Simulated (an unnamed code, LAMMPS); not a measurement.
# Ionic liquid Pyr13+ FSI- with Li salt at 400 K (118 atoms): cheaper and dearer calculations compared, part 3 of 4

Aim: see how far forces, energy, pressure and gap of ionic liquid Pyr13+ FSI- with Li salt at 400 K (118 atoms) move when the settings change, and what each change costs. A setting counts as converged where the r.m.s. difference of forces stays under 1 % of the r.m.s. force.

unnamed code; Kohn-Sham DFT, PBE+D4, PAW (set soft_2), plane waves.

The cell: 24 C, 7 N, 54 H, 8 S, 16 O, 8 F and 1 Li. The network of contacts between molecules at the start is that of the classical potential that made the cell. The density was typed from a rule of thumb and may lie off the real one at this temperature. Only the Γ point is sampled, in a cell whose shortest periodic width is 11 Å.

So far. Step 6 (Norm-conserving potentials (1320 eV)): Forces differ from the reference by 19 meV/Å r.m.s., 1.8 % of their size; the pressure by +0.057 GPa and the gap by -0.017 eV. It took 44 s and 13 cycles; the reference's time can't be set against it, since the two runs asked for unlike analyses. Step 7 (Spin polarised): Forces differ from the reference by 0.018 meV/Å r.m.s., 0.0017 % of their size. The run ended on the unpolarised solution; from a start without moments that doesn't show that none is preferred.

### 8. Other settings

Changed here: magnetization.spin_polarized = true, scf.mixing.algorithm = "anderson", scf.mixing.beta = 0.7 and starting moments = "other".

input.yaml

```yaml
crystal:
  lattice:
    - [10.96452, 0.0, 0.0]
    - [0.0, 10.96452, 0.0]
    - [0.0, 0.0, 10.96452]
  atoms:
    - { symbol: C, position: [0.79122, 0.06364, 0.61665], spin: -1.0 }
    - { symbol: C, position: [0.80698, 0.9273, 0.59513], spin: 2.0 }
    - { symbol: C, position: [0.8407, 0.86282, 0.71296], spin: -4.0 }
    - { symbol: "N", position: [0.86475, 0.73056, 0.69717], spin: -1.0 }
    - { symbol: C, position: [0.92004, 0.67496, 0.81318], spin: 0.5 }
    - { symbol: C, position: [0.74661, 0.65941, 0.66557], spin: -4.0 }
    - { symbol: C, position: [0.76816, 0.6018, 0.54835], spin: 1.0 }
    - { symbol: C, position: [0.86436, 0.67884, 0.48776], spin: 1.0 }
    - { symbol: C, position: [0.95008, 0.70874, 0.59251], spin: -4.0 }
    - { symbol: H, position: [0.72285, 0.06833, 0.68925], spin: -1.0 }
    - { symbol: H, position: [0.86818, 0.10264, 0.65796], spin: -2.0 }
    - { symbol: H, position: [0.7681, 0.10985, 0.52939], spin: 2.0 }
    - { symbol: H, position: [0.88515, 0.9241, 0.53728], spin: -1.0 }
    - { symbol: H, position: [0.72086, 0.89909, 0.55321], spin: 2.0 }
    - { symbol: H, position: [0.92817, 0.8909, 0.74937], spin: 0.5 }
    - { symbol: H, position: [0.77274, 0.88225, 0.78098], spin: -0.5 }
    - { symbol: H, position: [0.93218, 0.57525, 0.79029], spin: 2.0 }
    - { symbol: H, position: [0.84957, 0.68227, 0.88456], spin: -0.5 }
    - { symbol: H, position: [0.00729, 0.72394, 0.81839], spin: -2.0 }
    - { symbol: H, position: [0.67311, 0.7272, 0.66107], spin: 0.5 }
    - { symbol: H, position: [0.72108, 0.59983, 0.73755], spin: 1.0 }
    - { symbol: H, position: [0.6876, 0.5871, 0.4882], spin: 4.0 }
    - { symbol: H, position: [0.80543, 0.5125, 0.57782], spin: -2.0 }
    - { symbol: H, position: [0.81669, 0.7535, 0.4395], spin: -0.5 }
    - { symbol: H, position: [0.90853, 0.60544, 0.43004], spin: 2.0 }
    - { symbol: H, position: [0.00456, 0.79117, 0.57262], spin: -0.5 }
    - { symbol: H, position: [0.00218, 0.62968, 0.61764], spin: 4.0 }
    - { symbol: C, position: [0.3667, 0.58701, 0.91277], spin: 0.5 }
    - { symbol: C, position: [0.44138, 0.61077, 0.02416], spin: 4.0 }
    - { symbol: C, position: [0.53154, 0.71559, 0.99648], spin: 1.0 }
    - { symbol: "N", position: [0.59409, 0.75803, 0.10908], spin: -0.5 }
    - { symbol: C, position: [0.67984, 0.66042, 0.16314], spin: 1.0 }
    - { symbol: C, position: [0.66703, 0.87422, 0.0943], spin: 0.5 }
    - { symbol: C, position: [0.67499, 0.9346, 0.21284], spin: -1.0 }
    - { symbol: C, position: [0.56675, 0.88482, 0.291], spin: 1.0 }
    - { symbol: C, position: [0.50558, 0.79457, 0.2075], spin: -1.0 }
    - { symbol: H, position: [0.29764, 0.65459, 0.91148], spin: -4.0 }
    - { symbol: H, position: [0.31144, 0.50407, 0.92712], spin: 2.0 }
    - { symbol: H, position: [0.43099, 0.5839, 0.83626], spin: 0.5 }
    - { symbol: H, position: [0.37465, 0.62834, 0.09717], spin: -1.0 }
    - { symbol: H, position: [0.48999, 0.52796, 0.05293], spin: -2.0 }
    - { symbol: H, position: [0.48442, 0.79266, 0.95266], spin: 4.0 }
    - { symbol: H, position: [0.59509, 0.67516, 0.92413], spin: -2.0 }
    - { symbol: H, position: [0.73625, 0.70085, 0.22837], spin: 2.0 }
    - { symbol: H, position: [0.72761, 0.62395, 0.08766], spin: -0.5 }
    - { symbol: H, position: [0.62397, 0.59275, 0.21769], spin: -4.0 }
    - { symbol: H, position: [0.61679, 0.92194, 0.02197], spin: 4.0 }
    - { symbol: H, position: [0.75492, 0.85923, 0.0528], spin: 4.0 }
    - { symbol: H, position: [0.75488, 0.90458, 0.25689], spin: 0.5 }
    - { symbol: H, position: [0.67404, 0.03337, 0.21379], spin: 1.0 }
    - { symbol: H, position: [0.60496, 0.83428, 0.37082], spin: -1.0 }
    - { symbol: H, position: [0.51298, 0.95878, 0.31157], spin: -0.5 }
    - { symbol: H, position: [0.43083, 0.83817, 0.15571], spin: -2.0 }
    - { symbol: H, position: [0.4615, 0.71422, 0.24735], spin: 4.0 }
    - { symbol: C, position: [0.09483, 0.403, 0.83822], spin: 1.0 }
    - { symbol: C, position: [0.07431, 0.29588, 0.91414], spin: 2.0 }
    - { symbol: C, position: [0.96447, 0.31486, 0.99851], spin: 4.0 }
    - { symbol: "N", position: [0.95821, 0.22723, 0.10717], spin: 1.0 }
    - { symbol: C, position: [0.99571, 0.10507, 0.07355], spin: 2.0 }
    - { symbol: C, position: [0.04593, 0.27163, 0.20274], spin: 2.0 }
    - { symbol: C, position: [0.97776, 0.25974, 0.32085], spin: -1.0 }
    - { symbol: C, position: [0.85945, 0.1931, 0.29681], spin: 0.5 }
    - { symbol: C, position: [0.83247, 0.23258, 0.1706], spin: 2.0 }
    - { symbol: H, position: [0.18609, 0.39795, 0.80226], spin: -2.0 }
    - { symbol: H, position: [0.07658, 0.47785, 0.89446], spin: 4.0 }
    - { symbol: H, position: [0.02552, 0.40171, 0.77111], spin: -0.5 }
    - { symbol: H, position: [0.15372, 0.27501, 0.95579], spin: 1.0 }
    - { symbol: H, position: [0.06265, 0.21921, 0.85211], spin: -0.5 }
    - { symbol: H, position: [0.87703, 0.29963, 0.94224], spin: -2.0 }
    - { symbol: H, position: [0.9627, 0.40305, 0.04434], spin: 4.0 }
    - { symbol: H, position: [0.09243, 0.10204, 0.05022], spin: -2.0 }
    - { symbol: H, position: [0.93884, 0.08277, 0.99286], spin: 0.5 }
    - { symbol: H, position: [0.97484, 0.04839, 0.14902], spin: -2.0 }
    - { symbol: H, position: [0.06487, 0.37035, 0.19121], spin: -2.0 }
    - { symbol: H, position: [0.12746, 0.21465, 0.21729], spin: 0.5 }
    - { symbol: H, position: [0.94697, 0.35021, 0.34799], spin: -0.5 }
    - { symbol: H, position: [0.03609, 0.2288, 0.39278], spin: -2.0 }
    - { symbol: H, position: [0.86987, 0.09832, 0.30358], spin: -0.5 }
    [... 34 atom lines left out ...]
    - { symbol: F, position: [0.52324, 0.04538, 0.61133], spin: -4.0 }
    - { symbol: S, position: [0.22545, 0.90566, 0.74212], spin: 4.0 }
    - { symbol: O, position: [0.12198, 0.9453, 0.81336], spin: 1.0 }
    - { symbol: O, position: [0.19951, 0.8178, 0.65148], spin: -1.0 }
    - { symbol: F, position: [0.30249, 0.82378, 0.84191], spin: -2.0 }
    - { symbol: Li, position: [0.33655, 0.70545, 0.54013], spin: -0.5 }
kpoints:
  mp_grid: { grid: [1, 1, 1] }
hamiltonian:
  xc: pbe
  dispersion: d4
scf:
  occupations: { method: fermi_dirac, width: 0.025 }
  mixing: { algorithm: anderson, beta: 0.7 }
output:
  forces: true
  stress: true
  populations: true
  dos:
    method: { smearing: { sigma: 0.08 } }
    de: 0.1
    projected: { site_lists: { C: [C], F: [F], H: [H], Li: [Li], "N": ["N"] } }
  eigenvalues: true
magnetization:
  spin_polarized: true
```

On the command line:

```sh
dft run input.yaml --threads 4 --pin off --max-ram 15872MiB --backend cpu --events-out ev --progress --plain --runs-dir out
```

Numbers of over 12 decimals in the logs are rounded to 6 here.

The log of the run:

```text
[...]
Crystal: 118 atoms, lattice volume = 1318.162 Å³
Basis set: ecut = 420 eV, 25677 PW (Γ), exchange–correlation on 150×150×150 points (8 copies of the dense FFT grid, shifted against one another)
Bands: 416, of which v1, the nominal top of the filled ones, is band 194 counted from 1 (193 counted from 0)
Symmetry: 1 space group operations
[...]
k-points: 1
[...]
Starting moments: Σ|m| = 206.5 μB on 118 of 118 sites
[...]
SCF iter   1: F=—  HF=-32529.553215 eV  |F-HF|=—  |Δ(HF+E_count)|=         —  Δρ=1.29e-1 (↑1.16e-1 ↓1.29e-1)  dr2=3.76e2  dr2_m=1.14e2  M=-2.000 μB ∫|m|=22.819 μB  β_m=0.70  ethr=3.10e-3  ⟨swp⟩=5.0  Hψ=3631  notcnv=0  defer=330
[...]
SCF iter   6: F=—  HF=-32530.490685 eV  |F-HF|=—  |Δ(HF+E_count)|=   4.55e-2  Δρ=2.41e-3 (↑2.18e-3 ↓2.41e-3)  dr2=6.58e-2  dr2_m=4.61e-2  M=0.000 μB ∫|m|=0.680 μB  β_m=0.70  ethr=2.08e-4  ⟨swp⟩=5.5  Hψ=1345  notcnv=0  defer=432
[...]
spin-set hold released at iteration 6 (site moments contracting): the magnetisation degrees of freedom join the quasi-Newton model from the next iteration; the mixer history was flushed
SCF iter   7: F=—  HF=-32530.524043 eV  |F-HF|=—  |Δ(HF+E_count)|=   3.34e-2  Δρ=1.61e-3 (↑1.61e-3 ↓1.40e-3)  dr2=6.37e-2  dr2_m=1.18e-2  M=0.000 μB ∫|m|=0.352 μB  β_m=0.70  ethr=1.70e-5  ⟨swp⟩=4.5  Hψ=940  notcnv=0  defer=432  κ⁻¹=1.0e0(r=1)
SCF iter   8: F=—  HF=-32530.515929 eV  |F-HF|=—  |Δ(HF+E_count)|=   8.11e-3  Δρ=8.28e-4 (↑7.24e-4 ↓8.28e-4)  dr2=4.56e-3  dr2_m=6.06e-3  M=0.000 μB ∫|m|=0.256 μB  β_m=0.70  ethr=1.64e-5  ⟨swp⟩=2.5  Hψ=779  notcnv=0  defer=432  κ⁻¹=2.4e-1(r=2)
[...]
SCF iter  15: F=-32530.515906 eV  HF=-32530.515906 eV  |F-HF|=4.73e-10  |Δ(HF+E_count)|=   6.58e-9  Δρ=6.42e-7 (↑6.42e-7 ↓6.29e-7)  dr2=3.97e-9  dr2_m=3.58e-9  M=0.000 μB ∫|m|=0.000 μB  β_m=0.70  ethr=8.97e-12  ⟨swp⟩=2.0  Hψ=1690  notcnv=0  κ⁻¹=3.3e-6(r=7)
SCF iter  16: F=-32530.515906 eV  HF=-32530.515906 eV  |F-HF|=8.19e-10  |Δ(HF+E_count)|=   3.67e-9  Δρ=2.48e-7 (↑2.27e-7 ↓2.48e-7)  dr2=1.21e-9  dr2_m=3.41e-10  M=0.000 μB ∫|m|=0.000 μB  ethr=1.02e-12  ⟨swp⟩=1.0  Hψ=1625  notcnv=0
SCF 1 converged in 16 iterations: F = -32530.515906 eV  dr2 = 1.21e-9
[...]
WARN: the starting moments were not kept: the SCF closed with an absolute magnetisation of 6.3e-5 μB, where they sum to 206.5 μB in size (118 sites). That is at most 0.1 of that sum. Measured as dr2_m measures the in/out step, that magnetisation stands 8.2e-11 eV from none, [...]
this state was not tested for a lower state beside it, because the mixer in use, unlike msr1, does not test its closes by its own steps (another_mixer; see scf.mixing.algorithm and scf.lower_state_search)
SCF converged after 16 iterations
Magnetization: 0.0000 μB (194.0000 up, 194.0000 down)
Absolute magnetization: 0.0001 μB (∫|ρ↑−ρ↓|, with the PAW one-centre terms)
[...]
Per-site moments (μB) at R_I (Å): [(-2.804113364340684e-7, 0.432646), (2.8148094908897e-7, 0.440078), (-4.207725879646295e-7, 0.443674), (1.959044748937918e-6, 0.612183), (-4.556838551777833e-7, 0.453162), [...]
Free energy (F): -32530.515906 eV
[...]
Internal energy: -32530.515906 eV  (E = F + TS)
E sigma→0 (E₀):  -32530.515906 eV
Fermi energy:    2.165325 eV
[...]
Σ components = -32530.515906   (vs F -32530.515906, Δ=0.00e0)
--- Forces (eV/Å), atoms counted from 1 ---
  atom   1  C     -1.45648843    -0.76649718     0.22262213
  atom   2  C      0.31681232     1.04737656     0.48174813
  atom   3  C      0.33772388     0.25201712    -0.45944372
  atom   4  N     -1.12300198    -1.37408905     0.94899286
[...]
atom 118  Li    -0.37579413     0.18207887    -0.42222965
  max |Σ_I F_I| component: 2.89e-5 eV/Å
--- Stress (GPa, compression-positive) ---
        2.180044       0.810294       0.537093
        0.810294       2.793203       0.599584
        0.537093       0.599585       3.832360
  P = ⅓ Tr σ = 2.9352 GPa (29.352 kbar)
--- Band table (eV) ---
[...]
--- Löwdin populations: 118 sites ---
  site symbol       q [e]    m [muB]
     0      C      4.4478    -0.0000
     1      C      4.2794     0.0000
     2      C      4.1923    -0.0000
[...]
117     Li      2.2535    -0.0000
  spilling = 0.016987 (of n_electrons = 388.000000)
```

It took 28 s on 4 threads of Intel Xeon Platinum 8488C (Sapphire Rapids), shared host; peak memory 3.2 GiB.

The program notes that starting moments were not kept and the stability of the SCF solution was not settled.

Forces differ from the reference by 0.017 meV/Å r.m.s., 0.0016 % of their size. It took 28 s and 16 cycles; the reference's time can't be set against it, since the two runs asked for unlike analyses.

### 9. What each setting buys

Differences are against the plane-wave reference (Kohn-Sham DFT, PBE+D4, PAW (set soft_2), plane waves), whose r.m.s. force component is 1.06 eV/Å. Energies are set beside the reference only for runs with its functional, potentials and electron count. The program adds a Pulay correction for the finite basis to its stress, so pressure follows the cutoff otherwise than in a code without one. Times are for 4 threads of Intel Xeon Platinum 8488C (Sapphire Rapids), shared host. The reference's time includes ELF and grids, which some other runs skip.

| run | Δ force, r.m.s. (meV/Å) | share of r.m.s. force (%) | Δ energy (meV/atom) | Δ pressure (GPa) | Δ gap (eV) | cycles | time | host memory (GiB) |
| --- | --- | --- | --- | --- | --- | --- | --- | --- |
| reference | - | - | - | - | - | 10 | 12 s | 1.6 |
| cutoff 500 eV | 4.30 | 0.405 | -3.01 | -0.0028 | 9.0e-4 | 11 | 12 s | 2.0 |
| support functions medium | 5.25 | 0.494 | -4.53 | -0.0166 | 3.0e-4 | 15 | 2.1 min | 3.8 |
| norm-conserving potentials (1320 eV) | 18.8 | 1.77 | - | 0.0565 | -0.0174 | 13 | 44 s | 6.1 |
| spin polarised § | 0.018 | 0.0017 | 0 | 0 | -1.0e-4 | 13 | 11 s | 1.8 |
| magnetization.spin_polarized = true, scf.mixing.algorithm = "anderson", scf.mixing.beta = 0.7 and starting moments = "other" | 0.017 | 0.0016 | 0 | 0 | -1.0e-4 | 16 | 28 s | 3.2 |

§ No starting moments were typed, so this run doesn't test for magnetism.

### 10. The reference in detail

With the settings judged, the reference run is read for its physics.

Neighbours are counted within 1.34 Å (H-C), 1.85 Å (C-C), 1.79 Å (C-N), 1.88 Å (O-S), 2.27 Å (O-Li), 1.98 Å (F-S), 2.02 Å (S-N).

Length of the force by element and coordination:

| element | coordination | atoms | mean length of the force (eV/Å) | spread | least | most |
| --- | --- | --- | --- | --- | --- | --- |
| C | all | 24 | 1.84 | 0.774 | 0.381 | 3.40 |
| F | all | 8 | 1.44 | 0.432 | 0.834 | 2.12 |
| H | all | 54 | 1.06 | 0.631 | 0.0442 | 3.76 |
| Li | all | 1 | 0.594 | 0 | 0.594 | 0.594 |
| N | all | 7 | 1.82 | 0.954 | 0.306 | 3.57 |
| N | 2 | 4 | 1.72 | 1.23 | 0.306 | 3.57 |
| N | 4 | 3 | 1.96 | 0.284 | 1.58 | 2.27 |
| O | all | 16 | 1.73 | 0.724 | 0.619 | 2.91 |
| O | 1 | 12 | 1.77 | 0.757 | 0.619 | 2.91 |
| O | 2 | 4 | 1.62 | 0.599 | 0.762 | 2.39 |
| S | all | 8 | 3.63 | 1.21 | 2.19 | 5.77 |

Löwdin charges by element and coordination (they lack the spilled electrons, 0.056 e an atom on average):

| element | coordination | atoms | mean charge (e) | spread | least | most |
| --- | --- | --- | --- | --- | --- | --- |
| C | all | 24 | -0.271 | 0.0895 | -0.458 | -0.162 |
| F | all | 8 | -0.406 | 0.0125 | -0.419 | -0.381 |
| H | all | 54 | 0.205 | 0.0176 | 0.172 | 0.248 |
| Li | all | 1 | 0.747 | 0 | 0.747 | 0.747 |
| N | all | 7 | -0.421 | 0.470 | -0.845 | 0.127 |
| N | 2 | 4 | -0.828 | 0.0145 | -0.845 | -0.813 |
| N | 4 | 3 | 0.122 | 0.0058 | 0.114 | 0.127 |
| O | all | 16 | -0.731 | 0.026 | -0.778 | -0.683 |
| O | 1 | 12 | -0.725 | 0.0231 | -0.755 | -0.683 |
| O | 2 | 4 | -0.751 | 0.0247 | -0.778 | -0.717 |
| S | all | 8 | 2.40 | 0.0306 | 2.35 | 2.45 |

Density of states as counts of states in windows of 1 eV (from the Fermi level), total and the larger projections:

| from (eV) | to (eV) | total | C p | H s | F p | N p |
| --- | --- | --- | --- | --- | --- | --- |
| -14 | -13 | 8.0 | 1.0 | 1.4 | 0.3 | 1.3 |
| -13 | -12 | 0.0 | 0.0 | 0.0 | 0.0 | 0.0 |
| -12 | -11 | 22.8 | 4.8 | 4.1 | 3.6 | 1.1 |
| -11 | -10 | 12.8 | 1.9 | 1.4 | 3.3 | 1.3 |
| -10 | -9 | 24.3 | 5.8 | 2.4 | 2.1 | 2.3 |
| -9 | -8 | 31.6 | 8.6 | 3.8 | 4.6 | 1.7 |
| -8 | -7 | 30.7 | 10.6 | 4.6 | 7.7 | 1.4 |
| -7 | -6 | 42.8 | 11.0 | 5.4 | 12.8 | 2.5 |
| -6 | -5 | 44.2 | 16.5 | 6.3 | 3.2 | 3.7 |
| -5 | -4 | 44.7 | 12.5 | 7.0 | 3.4 | 3.7 |
| -4 | -3 | 26.3 | 1.4 | 1.0 | 1.8 | 2.1 |
| -3 | -2 | 5.8 | 0.0 | 0.0 | 0.1 | 2.0 |
| -2 | 2 | 0.0 | 0.0 | 0.0 | 0.0 | 0.0 |
| 2 | 3 | 11.9 | 0.3 | 0.8 | 0.7 | 0.3 |
| 3 | 4 | 22.7 | 2.7 | 4.5 | 0.6 | 0.8 |
| 4 | 5 | 29.0 | 5.1 | 5.2 | 0.6 | 1.8 |

The curve was stored every 0.100 eV, coarse against its broadening of 0.08 eV, so these counts are rough.

Between -26 and -14 eV lie 76 more states.

The stored curve holds about 370 of the 388 electrons; the rest, give or take the few that broadening carries across the Fermi level, lie in deeper levels below its range.

Not all projections were asked for or kept, so they needn't add up to the total.

The levels nearest the highest filled one (over half full), pooled over k-points and spins:

| level less the highest filled one (eV) | occupation |
| --- | --- |
| -1.14 | 2 |
| -1.14 | 2 |
| -0.987 | 2 |
| -0.624 | 2 |
| -0.501 | 2 |
| 0 | 2 |
| 4.59 | 0 |
| 4.83 | 0 |
| 4.92 | 0 |
| 4.98 | 0 |
| 5.13 | 0 |
| 5.22 | 0 |

Electrostatic potential energy in the ab plane at fractional z = 0.537, with atoms of C and H and F and S and O and Li within 0.2 Å of it. With pseudopotentials it is smooth inside the atoms' cores, unlike the true potential.

Ten even steps from '0' (-37 eV) to '9' (7 eV), each cell a mean:
```
9999999999999999999999987777899
9999999999999889999998566450389
9999999999998447999997257775799
8999999999996005999999889999999
6899999999998558999999999999987
7899999987668999999999999988877
8999999984126899999999998865545
8999999984236899999999877632556
9999999888778999999998511456788
9999984248999999999987300278999
9999960007999999999998733689999
9999972016788888899999987789999
9999984001478875338999999899999
9999972010268871004999999999999
9998411000478985127999999999999
9997101556789999889999999999999
9999646899999999999999999999999
9999999999999999999999999999999
9999999999999999999999999999999
9999999999999999999999999999999
9999999999999999999999854899999
9999999999999999999999832799999
9999999999999999899999987899999
9999999999999999999999998899999
```
Columns run along a (11.0 Å; values clipped at the 3rd and 97th percentile), rows up along b (11.0 Å). Atoms in or near the plane, at fractional coordinates: C at (0.77, 0.60), H at (0.77, 0.11), H at (0.89, 0.92), H at (0.72, 0.90), F at (0.54, 0.42), S at (0.26, 0.43), O at (0.23, 0.55), Li at (0.34, 0.71).

ELF in the ab plane at fractional z = 0.537, with atoms of C and H and F and S and O and Li within 0.2 Å of it. It is the smooth field of the valence electrons, not physical close to the nuclei.

Ten even steps from '_' (0.00 × 1e-1) to '@' (9.97 × 1e-1), each cell a mean:
```
________________________....____....______--======++##%%%%##::
______________________::==++++--..______++@@@@@@##**@@@@@@%%--
__________....______..++##%%%%##++::____**@@@@@@%%**%%@@%%==__
##++..____......____..**%%%%##%%##--____--##%%##++------....--
@@@@==____......______==##%%%%##**::______......________..==%%
@@%%==______________::..::++++==::________________::::==++**%%
++==::____________##@@%%..______________________::--++##%%##++
==::________....__==%%**__..::....______..::--==++##**##%%##++
==--____..==****++..____::******==____..++##**==++%%##++++====
::..____++##%%%%%%**::..==####**==____--%%@@%%--::**++::......
______..**%%##==####::__::====--..____..**%%##**##%%**::______
______..--**##**##**--____......::--::__..--==##@@@@%%==______
__________::++**++====..__..::++**####--____..**@@@@@@**..____
__..::====++++::__::==::____==##++**%%**..____--##%%##--______
__::++##%%####**--====::..__--####%%##++::______..::..________
__::**%%%%**####++--::....__..==****++--______________________
__..==##%%%%##++::......______..::::..________________________
____..==**##**==..____________________________________________
________::----..____________________________::--::..__________
__________________________________________--##%%%%**::________
____________________________..::::..______**@@@@@@@@++::______
__________________________..==++++==::____++@@@@@@@@++::______
________________....______..==**##**--____::**####**--..______
____________________________::==****--______..::==--::::....__
```
Columns run along a (11.0 Å), rows up along b (11.0 Å). Atoms in or near the plane, at fractional coordinates: C at (0.77, 0.60), H at (0.77, 0.11), H at (0.89, 0.92), H at (0.72, 0.90), F at (0.54, 0.42), S at (0.26, 0.43), O at (0.23, 0.55), Li at (0.34, 0.71).

Mean Löwdin charges: C -0.27, F -0.41, H +0.20, Li +0.75, N -0.42, O -0.73 e (they miss 1.7 % of the electrons, so they add up to more than the cell's charge).

[end of part 3 of 4]

[Logs are printed without paths, hosts, clocks, repeated set-up lines and the standing remarks that a program may print on its own settings, such as how far it seeks lower states.]

[Hosts, paths, dates, database ids (printed as entryN), source tags and the programs' standing remarks are cut or masked in the printed files.]
